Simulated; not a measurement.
**Slab bands of arsenene, single**

Aim: the slab bands of arsenene, single, with their weight on the outer layers.

Main program and level: unnamed code; plane-wave DFT, PBE-D3(BJ), built-in PAW, in the first sound run; inputs show where later runs differ.

### 1. Starting point

The cell holds 2 atoms: 2 As. Its edges and angles: a = 3.610 Å, b = 3.610 Å, c = 19.400 Å, α = 90.0°, β = 90.0°, γ = 120.0°. Vacuum lies along c.

### 2. Relaxing the slab

The structure is relaxed first, because levels and dipoles at a surface follow the positions of the outer atoms.

input.yaml reads:

```yaml
crystal:
  lattice:
    - [3.61, 0.0, 0.0]
    - [-1.805, 3.1263517077, 0.0]
    - [0.0, 0.0, 19.4]
  atoms:
    - { symbol: As, position: [0.6666666667, 0.3333333333, 0.4639175258] }
    - { symbol: As, position: [0.3333333333, 0.6666666667, 0.5360824742] }
kpoints:
  mp_grid: { grid: [12, 12, 1] }
hamiltonian:
  xc: pbe
  dispersion: d3bj
scf:
  occupations: { method: fermi_dirac, width: 0.1 }
  convergence: { dr2_threshold: 1.0e-08 }
efield:
  axis: 3
  dipole_correction: true
  ramp_position: 0.97
  ramp_width: 0.06
relax:
  f_tol: 0.01
  max_steps: 60
output:
  write_potential: true
  write_density: true
  volumetric_format: npy
```

The run is started by

```sh
$ dft run input.yaml --threads 2 --pin off --max-ram 3072MiB --backend cpu --events-out ev --progress --plain --runs-dir out
```

Numbers of over 12 decimals in the logs are rounded to 6 here.

The log of the run:

```text
Engine: dft, x86_64-unknown-linux-gnu
Pseudopotentials: kind: paw
Pseudopotential: As, paw, valence charge 15, recommended cutoff 420 eV (normal), As.paw
Functional definition: PBE
  parameter kappa = 0.804
  parameter beta = 0.066725
  exchange = pbe_x(kappa = kappa, mu = beta*pi^2/3)
  correlation = pbe_c(beta = beta)
Crystal: 2 atoms, lattice volume = 218.951 Å³
Basis set: ecut = 420 eV, 4193 PW (Γ), exchange–correlation on 50×50×270 points (8 copies of the dense FFT grid, shifted against one another)
Bands: 19, of which v1, the nominal top of the filled ones, is band 15 counted from 1 (14 counted from 0)
Symmetry: 6 space group operations
k-points: 19 of 144 (time reversal used)
Non-local potential: As, projectors of the file, l = 0: 2, l = 1: 2, l = 2: 3, l = 3: 1
PAW form: soft (Blöchl's): semilocal exchange-correlation on the pseudo side does not see the compensation charge
PAW one-centre angular grid: As, 590 points (default); XC on 64 Gauss nodes
Initial density: superposition of atomic densities (neutral atoms: chi_scale 0, normalization atom), corrected by the library's trained network
Initial wavefunctions: pseudopotential atomic-orbital guess
Functional: x = pbe(κ = 0.804, μ = 0.219515), c = pbe(β = 0.066725)
SCF iter   1: F=—  HF=-9712.682242 eV  |F-HF|=—  |Δ(HF+E_count)|=         —  Δρ=7.89e-4  dr2=1.68e-3  ethr=1.77e-3  p=0.000 e·Å  D=9.90e-14 V/Å  ΔV_dip=-0.00 eV  dr2_dipole=3.79e-10  V_vac-E_F(+/−)=4.53/4.53 eV  ⟨swp⟩=6.2  Hψ=1899  notcnv=0
efield: sawtooth ramp at fractional position 0.9700 (set: `efield.ramp_position`, or a place that a band, a saddle search or an elastic batch's reference lends), width 0.0600; the density the first Hamiltonian is built on has a dipole p = 0.000 e·Å; the dipole correction subtracts the counter field D = 9.90e-14 V/Å, which shifts the + side's vacuum level by -0.00 eV against the − side's; the planar-averaged density in the ramp window peaks in size at 3.1e-6 e/Å³
preconditioner: auto → none  [insulator: Δε(μ)=1.598 eV  Ē_g=9.374 eV  σ=0.100 eV  W_gap=1.00  n_scr=12 (ndim 8)  ℏωp=7.9 eV  f_vac=0.731  D(μ)=0.00/eV (n_scr^D=0)  ε∞_Penn≈1.7]
SCF iter   2: F=—  HF=-9712.682869 eV  |F-HF|=—  |Δ(HF+E_count)|=   6.28e-4  Δρ=3.92e-4  dr2=3.36e-4  ethr=5.61e-6  p=0.000 e·Å  D=1.25e-5 V/Å  ΔV_dip=-0.00 eV  dr2_dipole=1.09e-8  V_vac-E_F(+/−)=4.57/4.57 eV  ⟨swp⟩=2.1  Hψ=837  notcnv=0
SCF iter   3: F=—  HF=-9712.683140 eV  |F-HF|=—  |Δ(HF+E_count)|=   2.71e-4  Δρ=1.20e-4  dr2=3.17e-5  ethr=1.12e-6  p=-0.000 e·Å  D=-1.18e-4 V/Å  ΔV_dip=0.00 eV  dr2_dipole=6.43e-7  V_vac-E_F(+/−)=4.58/4.57 eV  ⟨swp⟩=2.0  Hψ=690  notcnv=0
SCF iter   4: F=—  HF=-9712.683120 eV  |F-HF|=—  |Δ(HF+E_count)|=   2.01e-5  Δρ=6.01e-5  dr2=2.06e-5  ethr=1.06e-7  p=0.000 e·Å  D=2.89e-4 V/Å  ΔV_dip=-0.01 eV  dr2_dipole=3.44e-6  V_vac-E_F(+/−)=4.57/4.58 eV  ⟨swp⟩=2.0  Hψ=646  notcnv=0
SCF iter   5: F=—  HF=-9712.683137 eV  |F-HF|=—  |Δ(HF+E_count)|=   1.72e-5  Δρ=8.14e-5  dr2=1.17e-4  ethr=6.88e-8  p=-0.001 e·Å  D=-7.56e-4 V/Å  ΔV_dip=0.01 eV  dr2_dipole=2.34e-5  V_vac-E_F(+/−)=4.58/4.57 eV  ⟨swp⟩=3.0  Hψ=650  notcnv=0  recentre
SCF iter   6: F=—  HF=-9712.683124 eV  |F-HF|=—  |Δ(HF+E_count)|=   1.35e-5  Δρ=6.88e-6  dr2=7.95e-8  ethr=6.88e-8  p=0.000 e·Å  D=2.76e-6 V/Å  ΔV_dip=-0.00 eV  dr2_dipole=4.50e-10  V_vac-E_F(+/−)=4.58/4.58 eV  ⟨swp⟩=2.0  Hψ=418  notcnv=0
SCF iter   7: F=—  HF=-9712.683134 eV  |F-HF|=—  |Δ(HF+E_count)|=   1.03e-5  Δρ=2.60e-6  dr2=1.07e-8  ethr=2.65e-10  p=-0.000 e·Å  D=-1.35e-7 V/Å  ΔV_dip=0.00 eV  dr2_dipole=1.61e-11  V_vac-E_F(+/−)=4.58/4.58 eV  ⟨swp⟩=2.1  Hψ=650  notcnv=0
SCF iter   8: F=-9712.683134 eV  HF=-9712.683134 eV  |F-HF|=1.54e-9  |Δ(HF+E_count)|=   1.45e-9  Δρ=7.09e-7  dr2=1.77e-9  ethr=3.33e-11  p=0.000 e·Å  D=8.43e-7 V/Å  ΔV_dip=-0.00 eV  dr2_dipole=2.02e-14  V_vac-E_F(+/−)=4.58/4.58 eV  ⟨swp⟩=7.9  Hψ=2012  notcnv=0
SCF 1 converged in 8 iterations: F = -9712.683134 eV  dr2 = 1.77e-9
  greatest PAW one-centre occupation: 0.999 electrons in one spin orbital (limit 2), on the As atom at site 1 (counted from 0), in its partial waves of l = 2
relax step   1: F+E_penalty+E_count = -9712.68313412 eV  Δ(F+E_penalty+E_count) = +0.000e0 eV  max|allowed force component| = 1.564e-1 eV/Å  Δτ_max = 0.0000 Å  (8 SCF iters, accepted)
Initial density: handed on by an earlier stage of this run
Initial wavefunctions: those handed on with the density
iter 1 solved again at ethr=3.10e-6 eV; its pass at ethr=3.10e-3 eV (dr2=9.30e-4 eV) is discarded
SCF iter   1: F=—  HF=-9712.683498 eV  |F-HF|=—  |Δ(HF+E_count)|=         —  Δρ=5.58e-4  dr2=9.13e-4  ethr=3.10e-6  p=0.000 e·Å  D=8.43e-7 V/Å  ΔV_dip=-0.00 eV  dr2_dipole=4.90e-14  V_vac-E_F(+/−)=4.60/4.60 eV  ⟨swp⟩=2.0  Hψ=1309  notcnv=0
efield: sawtooth ramp at fractional position 0.9700 (set: `efield.ramp_position`, or a place that a band, a saddle search or an elastic batch's reference lends), width 0.0600; the density the first Hamiltonian is built on has a dipole p = 0.000 e·Å; the dipole correction subtracts the counter field D = 8.43e-7 V/Å, which shifts the + side's vacuum level by -0.00 eV against the − side's; the planar-averaged density in the ramp window peaks in size at 9.3e-8 e/Å³
preconditioner: auto → none  [insulator: Δε(μ)=1.698 eV  Ē_g=9.462 eV  σ=0.100 eV  W_gap=1.00  n_scr=12 (ndim 8)  ℏωp=7.9 eV  f_vac=0.732  D(μ)=0.00/eV (n_scr^D=0)  ε∞_Penn≈1.7]
SCF iter   2: F=—  HF=-9712.683189 eV  |F-HF|=—  |Δ(HF+E_count)|=   3.09e-4  Δρ=2.40e-4  dr2=5.74e-5  ethr=3.04e-6  p=0.000 e·Å  D=9.85e-7 V/Å  ΔV_dip=-0.00 eV  dr2_dipole=2.87e-11  V_vac-E_F(+/−)=4.63/4.63 eV  ⟨swp⟩=2.0  Hψ=440  notcnv=0
SCF iter   3: F=—  HF=-9712.683190 eV  |F-HF|=—  |Δ(HF+E_count)|=   1.11e-6  Δρ=9.09e-5  dr2=6.64e-6  ethr=1.91e-7  p=-0.000 e·Å  D=-3.06e-6 V/Å  ΔV_dip=0.00 eV  dr2_dipole=3.74e-10  V_vac-E_F(+/−)=4.63/4.63 eV  ⟨swp⟩=2.0  Hψ=442  notcnv=0
SCF iter   4: F=—  HF=-9712.683202 eV  |F-HF|=—  |Δ(HF+E_count)|=   1.20e-5  Δρ=1.26e-5  dr2=2.14e-7  ethr=2.21e-8  p=0.000 e·Å  D=1.96e-5 V/Å  ΔV_dip=-0.00 eV  dr2_dipole=1.51e-8  V_vac-E_F(+/−)=4.63/4.63 eV  ⟨swp⟩=2.0  Hψ=438  notcnv=0
SCF iter   5: F=—  HF=-9712.683202 eV  |F-HF|=—  |Δ(HF+E_count)|=   3.00e-7  Δρ=1.01e-5  dr2=1.88e-6  ethr=7.15e-10  p=-0.000 e·Å  D=-9.85e-5 V/Å  ΔV_dip=0.00 eV  dr2_dipole=3.78e-7  V_vac-E_F(+/−)=4.63/4.63 eV  ⟨swp⟩=2.0  Hψ=636  notcnv=0
SCF iter   6: F=—  HF=-9712.683202 eV  |F-HF|=—  |Δ(HF+E_count)|=   2.54e-7  Δρ=2.50e-6  dr2=9.33e-8  ethr=7.15e-10  p=0.000 e·Å  D=2.17e-5 V/Å  ΔV_dip=-0.00 eV  dr2_dipole=1.82e-8  V_vac-E_F(+/−)=4.63/4.63 eV  ⟨swp⟩=2.4  Hψ=488  notcnv=0
SCF iter   7: F=-9712.683202 eV  HF=-9712.683202 eV  |F-HF|=1.07e-9  |Δ(HF+E_count)|=   1.51e-8  Δρ=4.67e-7  dr2=1.17e-9  ethr=3.33e-11  p=0.000 e·Å  D=2.15e-6 V/Å  ΔV_dip=-0.00 eV  dr2_dipole=1.97e-10  V_vac-E_F(+/−)=4.63/4.63 eV  ⟨swp⟩=7.1  Hψ=2115  notcnv=0
SCF 2 converged in 7 iterations: F = -9712.683202 eV  dr2 = 1.17e-9
  greatest PAW one-centre occupation: 0.999 electrons in one spin orbital (limit 2), on the As atom at site 0 (counted from 0), in its partial waves of l = 2
relax step   2: F+E_penalty+E_count = -9712.68320203 eV  Δ(F+E_penalty+E_count) = -6.790e-5 eV  max|allowed force component| = 1.521e-1 eV/Å  Δτ_max = 0.0122 Å  (7 SCF iters, accepted)
SCF iter   1: F=—  HF=-9712.684173 eV  |F-HF|=—  |Δ(HF+E_count)|=         —  Δρ=2.71e-4  dr2=2.14e-4  ethr=7.11e-6  p=0.000 e·Å  D=2.15e-6 V/Å  ΔV_dip=-0.00 eV  dr2_dipole=2.00e-10  V_vac-E_F(+/−)=4.62/4.62 eV  ⟨swp⟩=2.0  Hψ=836  notcnv=0
efield: sawtooth ramp at fractional position 0.9700 (set: `efield.ramp_position`, or a place that a band, a saddle search or an elastic batch's reference lends), width 0.0600; the density the first Hamiltonian is built on has a dipole p = 0.000 e·Å; the dipole correction subtracts the counter field D = 2.15e-6 V/Å, which shifts the + side's vacuum level by -0.00 eV against the − side's; the planar-averaged density in the ramp window peaks in size at 1.4e-7 e/Å³
preconditioner: auto → none  [insulator: Δε(μ)=1.660 eV  Ē_g=9.439 eV  σ=0.100 eV  W_gap=1.00  n_scr=12 (ndim 8)  ℏωp=7.9 eV  f_vac=0.731  D(μ)=0.00/eV (n_scr^D=0)  ε∞_Penn≈1.7]
SCF iter   2: F=—  HF=-9712.684100 eV  |F-HF|=—  |Δ(HF+E_count)|=   7.28e-5  Δρ=1.16e-4  dr2=1.37e-5  ethr=7.15e-7  p=-0.000 e·Å  D=-6.94e-6 V/Å  ΔV_dip=0.00 eV  dr2_dipole=1.89e-9  V_vac-E_F(+/−)=4.61/4.61 eV  ⟨swp⟩=2.2  Hψ=611  notcnv=0
SCF iter   3: F=—  HF=-9712.684100 eV  |F-HF|=—  |Δ(HF+E_count)|=   3.51e-7  Δρ=4.41e-5  dr2=1.71e-6  ethr=4.58e-8  p=0.000 e·Å  D=2.59e-5 V/Å  ΔV_dip=-0.00 eV  dr2_dipole=2.69e-8  V_vac-E_F(+/−)=4.61/4.61 eV  ⟨swp⟩=2.0  Hψ=444  notcnv=0
SCF iter   4: F=—  HF=-9712.684111 eV  |F-HF|=—  |Δ(HF+E_count)|=   1.08e-5  Δρ=1.73e-5  dr2=4.83e-6  ethr=5.70e-9  p=-0.000 e·Å  D=-1.55e-4 V/Å  ΔV_dip=0.00 eV  dr2_dipole=9.61e-7  V_vac-E_F(+/−)=4.61/4.61 eV  ⟨swp⟩=3.0  Hψ=648  notcnv=0  recentre
SCF iter   5: F=—  HF=-9712.684110 eV  |F-HF|=—  |Δ(HF+E_count)|=   6.33e-7  Δρ=8.50e-6  dr2=4.18e-7  ethr=5.70e-9  p=0.000 e·Å  D=4.35e-5 V/Å  ΔV_dip=-0.00 eV  dr2_dipole=7.48e-8  V_vac-E_F(+/−)=4.61/4.61 eV  ⟨swp⟩=2.0  Hψ=409  notcnv=0
SCF iter   6: F=-9712.684110 eV  HF=-9712.684110 eV  |F-HF|=1.26e-10  |Δ(HF+E_count)|=   3.52e-8  Δρ=1.91e-6  dr2=4.09e-9  ethr=3.33e-11  p=-0.000 e·Å  D=-7.22e-7 V/Å  ΔV_dip=0.00 eV  dr2_dipole=1.69e-11  V_vac-E_F(+/−)=4.61/4.61 eV  ⟨swp⟩=7.7  Hψ=2169  notcnv=0
SCF 3 converged in 6 iterations: F = -9712.684110 eV  dr2 = 4.09e-9
relax step   3: F+E_penalty+E_count = -9712.68411021 eV  Δ(F+E_penalty+E_count) = -9.082e-4 eV  max|allowed force component| = 1.983e-3 eV/Å  Δτ_max = 0.0059 Å  (6 SCF iters, accepted)
NSCF: frozen V_eff on 19 k-points
the band table was solved once a step of the walk had ended and its energy, with any forces and stress, was formed, with the checks that follow a solve (2089 applications of the Hamiltonian). They found nothing against the state; the energy, forces and stress were not computed again (output.eigenvalues in the input reference)
SCF converged after 6 iterations
Free energy (F): -9712.684110 eV
Harris-Foulkes:  -9712.684110 eV  (|F-HF|=1.26e-10)
Internal energy: -9712.684065 eV  (E = F + TS)
E sigma→0 (E₀):  -9712.684088 eV
Entropy (-TS):   -0.000045 eV (-0.023 meV/atom)
Fermi energy:    -1.634499 eV
Dipole field:    D = 0.000005 V/Å  (p = 0.000006 e·Å, saw-weighted, corrected)
Work function:   Φ+ = 4.6082 eV   Φ− = 4.6083 eV
Levels:          The Fermi level and band energies are counted from a zero that moves with the ramp; work functions are not
--- Per-component energies (eV) ---
  E_band       = -825.321716
  E_kinetic    = 203.885269
  E_local      = -20323.970330  (includes V_loc(G=0)·N_el)
  E_nonlocal   = -1341.470198
  E_hartree    = 10163.670302
  E_xc         = -157.584851
  E_vxc        = -157.125757  (∫ρ·V_xc dr)
  E_paw        = -3669.149357  (= ΣΔE_a)
  E_vpaw       = 466.022472  (= ΣTr[D̂ρ^β])
  E_aug_tail   = 0.000013  (compensation charges beyond the density's cutoff)
  E_efield     = 0.000000  (sawtooth field / dipole correction)
  E_vefield    = 0.000000  (∫n·V_field dr)
  E_ewald      = 5412.350099
  E_disp       = -0.415012  (pairwise vdW)
  E_smearing   = -0.000045  (= −TS)
  E_closure    = -0.000000  (closes the sum)
  Σ components = -9712.684110   (vs F -9712.684110, Δ=0.00e0)
--- Forces (eV/Å), atoms counted from 1 ---
  atom   1  As     0.00000000     0.00000000    -0.00198318
  atom   2  As     0.00000000    -0.00000000     0.00198257
  max |Σ_I F_I| component: 6.10e-7 eV/Å
--- Band table (eV; the first three rows and the last of 19) ---
  k-point 0: bands = [... 11 lower, -9.5530, -2.9181, -2.4219, -2.4219, -0.4706, 1.0904, 1.0904, 2.4748]
  k-point 1: bands = [... 11 lower, -9.5422, -3.3050, -2.8750, -2.6261, 0.1517, 0.9792, 1.3005, 2.6046]
  k-point 2: bands = [... 11 lower, -9.5575, -4.6082, -3.0799, -2.7849, -0.1445, 1.6644, 1.7163, 2.9286]
  k-point 18: bands = [... 11 lower, -12.3284, -6.7428, -4.3699, -4.3698, -0.3573, 2.1930, 2.1930, 5.7023]
--- Relaxed structure (3 steps of the walk, 3 accepted, 0 SCFs on fresh bases) ---
  F+E_penalty+E_count = -9712.68411021 eV   max|allowed force component| = 1.983e-3 eV/Å
  atoms:
    - { symbol: As, position: [0.666667, 0.333333, 0.464243] }
    - { symbol: As, position: [0.333333, 0.666667, 0.535757] }
```

Run time: 22 s. Hardware: 2 threads of AMD EPYC 7R43, shared host; peak memory 0.44 GiB.

The steps of the relaxation:

```csv
step,energy less that of the first step (eV),largest force component (eV/Å)
1,0.0000,0.1564
2,-0.0001,0.1521
3,-0.0010,0.0020
```

The run keeps the 6 symmetry operations that it works with, so distortions that break them were not tested.

Final coordinates:

```cif
data_structure
_symmetry_space_group_name_H-M 'P 1'
_symmetry_Int_Tables_number 1
_cell_length_a 3.6100
_cell_length_b 3.6100
_cell_length_c 19.4000
_cell_angle_alpha 90.000
_cell_angle_beta 90.000
_cell_angle_gamma 120.000
_cell_volume 218.95
loop_
_atom_site_label
_atom_site_type_symbol
_atom_site_fract_x
_atom_site_fract_y
_atom_site_fract_z
_atom_site_occupancy
As1 As 0.66667 0.33333 0.46424 1
As2 As 0.33333 0.66667 0.53576 1
```

The relaxation took 3 steps and lowered the energy by 9.8e-4 eV; the largest force on the free atoms ends at 0.0020 eV/Å.

The gap is 1.66 eV.

(Part 1 of 3 ends here.)

[Logs are printed without paths, hosts, clocks, repeated set-up lines and the standing remarks that a program may print on its own settings, such as how far it seeks lower states.]

[Hosts, paths, dates, database ids (printed as entryN), source tags and the programs' standing remarks are cut or masked in the printed files.]

[Maps of the electrostatic potential energy from the program leave out the sawtooth potential of an applied field or a dipole correction, so their vacuum need not be flat; planar profiles and work functions include it.]
